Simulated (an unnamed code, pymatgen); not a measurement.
**From a powder pattern to the unit cell**

Radiation: neutrons of λ = 1.494 Å. One phase. It contains Te, Zn, Cu and Cl.

Calculated pattern (pymatgen): kinematic powder neutron diffraction, constant wavelength, bound coherent scattering lengths of natural elements, Lorentz factor 1/(sin² θ cos θ), nuclear scattering alone, isotropic B of 0.83 Å² (Te), 1.32 Å² (Zn), 1.04 Å² (Cu) and 1.05 Å² (Cl). Listed are lines of intensity 1 or more between 5° and 65°.

```
2θ (°)      I
 9.071    3.5
18.199   25.2
27.273   31.8
28.633    4.8
34.138  100.0
36.878    4.9
40.938   56.5
42.374   10.9
45.139   16.3
47.342   57.9
49.891   18.9
55.593    1.4
56.267    8.5
56.647   14.3
59.281   27.1
60.384   10.8
62.560    8.6
64.691    2.2
```

**Task.** Index the lines, give the cell and say what the absences tell of the space group.

A cell with tetragonal axes accounts for every line: 1/d² = (h² + k²)/a² + l²/c². Least squares over the listed lines gives 1/a² = 0.054789 and 1/c² = 0.011206 Å⁻².

```
2θ (°)  1/d² obs  hkl  1/d² calc
 9.071   0.01121  001    0.01121
18.199   0.04482  002    0.04482
27.273   0.09961  102    0.09961
28.633   0.10958  110    0.10958
34.138   0.15440  112    0.15440
36.878   0.17928  004    0.17929
40.938   0.21916  200    0.21916
42.374   0.23408  104    0.23408
45.139   0.26398  202    0.26398
47.342   0.28887  114    0.28887
49.891   0.31877  212    0.31877
55.593   0.38972  115    0.38972
56.267   0.39845  204    0.39845
56.647   0.40340  006    0.40340
59.281   0.43832  220    0.43831
60.384   0.45323  214    0.45324
62.560   0.48313  222    0.48314
64.691   0.51298  116    0.51298
```

Cell: a = 4.2722 Å, c = 9.4468 Å; volume 172.4 Å³.

In the true structure no condition holds for general hkl: the lattice is primitive. Further conditions: hk0: h+k=2n (conditions on zones mark glide planes, those on rows screw axes). Absences alone leave P4/n and P4/nmm; intensities must choose among them.

The lines alone don't give the cell's content. In the model, 2 formula units of ZnCuTeCl fill the cell, 21.6 Å³ a site, density 5.62 g/cm³.

Structure used (ZnCuTeCl, P4/nmm (no. 129, origin choice 1)):

| site | atom | x | y | z |
| --- | --- | --- | --- | --- |
| 2c | Te | 1/2 | 0 | 0.6698 |
| 2c | Zn | 1/2 | 0 | 0.1560 |
| 2b | Cu | 0 | 0 | 1/2 |
| 2a | Cl | 0 | 0 | 0 |

A made-up structure: cell and coordinates come from a PBE relaxation of a made-up starting structure.

Measured cost of the runs behind these results (ZnCuTeCl), all on 4 threads of Arm Neoverse V1, shared host:

| program | run | level | atoms | k-mesh | cutoff | wall time |
| --- | --- | --- | --- | --- | --- | --- |
| pymatgen | neutron powder pattern | – | – | – | – | 1.5 s |
| unnamed code | cell relaxation | PBE, spin-polarised | 8 | 7×7×3 | 420 eV | 65 s |

[Logs are printed without paths, hosts, clocks, repeated set-up lines and the standing remarks that a program may print on its own settings, such as how far it seeks lower states.]

[A formula made up here can match a known compound.]
